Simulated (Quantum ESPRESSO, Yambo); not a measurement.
A series of runs on GaN (honeycomb monolayer).

The cell holds 2 atoms: 1 Ga and 1 N. Cell: a = 3.214 Å, b = 3.214 Å, c = 14.000 Å, α = 90.0°, β = 90.0°, γ = 120.0°. Vacuum lies along c.

```
Ga N
1.0
     3.21373    0.00000    0.00000
    -1.60687    2.78318    0.00000
     0.00000    0.00000   14.00000
Ga N
1 1
Direct
  0.33333 0.66667 0.50005
  0.66667 0.33333 0.49995
```

The structure was relaxed with PBE. The runs that relaxed it are not among those shown.

Gaps on the mesh. One mesh (6×6×1), Godby-Needs plasmon pole, 71 bands in every cell; biaxial strain per length. Fractional positions are the same in all cells. Bindings count from the shifted direct gap of the exciton run. Program: Yambo 5.3.0.

| run | strain (%) | PBE gap (eV) | G0W0 gap (eV) |
| --- | --- | --- | --- |
| -2 % | -2 | 2.501 | 4.510 |
| +0 % | 0 | 2.161 | 4.141 |
| +1 % | 1 | 1.978 | 3.929 |
| +2 % | 2 | 1.789 | 3.702 |
| +4 % | 4 | 1.398 | 3.208 |

Fit the last column against the strain by a parabola and predict the withheld run, -1 % (strain = -1). How good is the prediction?

A parabola y = a + b x + c x² by least squares on 5 rows; the slopes between neighbouring rows, -0.1845, -0.2113, -0.2269 and -0.2472 eV per %, show how far the series bends.

G0W0: 4.139 −0.2015 x −0.0078 x² eV, with an r.m.s. residual of 0.001 eV. It predicts 4.332 eV; the run gave 4.335 eV, a miss of +0.003 eV, 0 % of the range of the series. The prediction is good.

At zero strain the slopes are −178 (PBE) and −202 (G0W0) meV per %.

Limits: not at the basis limit; no spin-orbit coupling.

Measured cost of this study's runs, whether or not they are used above (PBE, GaN, 2 atoms, cutoff 104 Ry), on shared hosts:

| program | run | k-mesh | bands | screening cutoff | frequencies | hardware | runs | wall time |
| --- | --- | --- | --- | --- | --- | --- | --- | --- |
| Quantum ESPRESSO's pw.x | SCF | 12×12×1 | – | – | – | 4 MPI ranks of Arm Neoverse V1 | 6 | 29 to 41 s each |
| Quantum ESPRESSO's pw.x | states at fixed density | 6×6×1 | 71 | – | – | 4 MPI ranks of Arm Neoverse V1 | 6 | 15 to 22 s each |

Each time is that of one step. Some steps read the files of earlier runs, which need not all be listed here.

[Paths, hosts, dates, memory and timing lines, banners, echoed tables and standing remarks are left out of the program output.]

[Logs are printed without paths, hosts, clocks, repeated set-up lines and the standing remarks that a program may print on its own settings, such as how far it seeks lower states.]

[Runs of the session that timed out or met a known fault of the program may be left out.]

[Hosts, paths, dates, database ids (printed as entryN), source tags and the programs' standing remarks are cut or masked in the printed files.]

[This study's Quantum ESPRESSO runs used version 7.5.]
